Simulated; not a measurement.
Two G0W0 runs on SnSeS (1T monolayer).

The cell holds 3 atoms: 1 Sn, 1 S and 1 Se. Its edges and angles: a = 3.748 Å, b = 3.748 Å, c = 29.400 Å, α = 90.0°, β = 90.0°, γ = 120.0°. Vacuum lies along c.

```
Sn S Se
1.0
     3.74813    0.00000    0.00000
    -1.87406    3.24597    0.00000
     0.00000    0.00000   29.40000
Sn S Se
1 1 1
Direct
  0.00000 0.00000 0.50266
  0.33333 0.66667 0.55238
  0.66667 0.33333 0.44762
```

The structure was relaxed with PBE-D3(BJ). The runs that relaxed it are not among those shown.

The first (start PBE, 6×6×1 mesh, 425 empty bands, screening to 65 eV, PAW set soft_1 files; 4 threads of Arm Neoverse V1, shared host) gave, on its mesh: starting gap 0.94 eV, G0W0 gap 2.02 eV, mean of 1 + 4πα/V (set by the cell height) 2.34, 5.2 min.

The second gave: starting gap 0.94 eV, G0W0 gap 1.99 eV, mean of 1 + 4πα/V (set by the cell height) 2.37, 62 s.

Q: What was changed in the input? Choose among start, files, mesh, bands and cutoff, frequency model or another key.

Changed: empty bands from 425 to 175 and screening cutoff (eV) from 65.0 to 36. The starting gap stayed, which rules out the functional and points to the GW step. Other changes could give like numbers; this is the one that was made.

Limits: not at the basis limit; coarse mesh for a sheet; no spin-orbit coupling.

[Paths, hosts, dates, memory and timing lines, banners, echoed tables and standing remarks are left out of the program output.]

[Logs are printed without paths, hosts, clocks, repeated set-up lines and the standing remarks that a program may print on its own settings, such as how far it seeks lower states.]

[Runs of the session that timed out or met a known fault of the program may be left out.]

[Cells called generated may have been cut or substituted from an entry of the Crystallography Open Database or the Materials Project.]

[Hosts, paths, dates, database ids (printed as entryN), source tags and the programs' standing remarks are cut or masked in the printed files.]
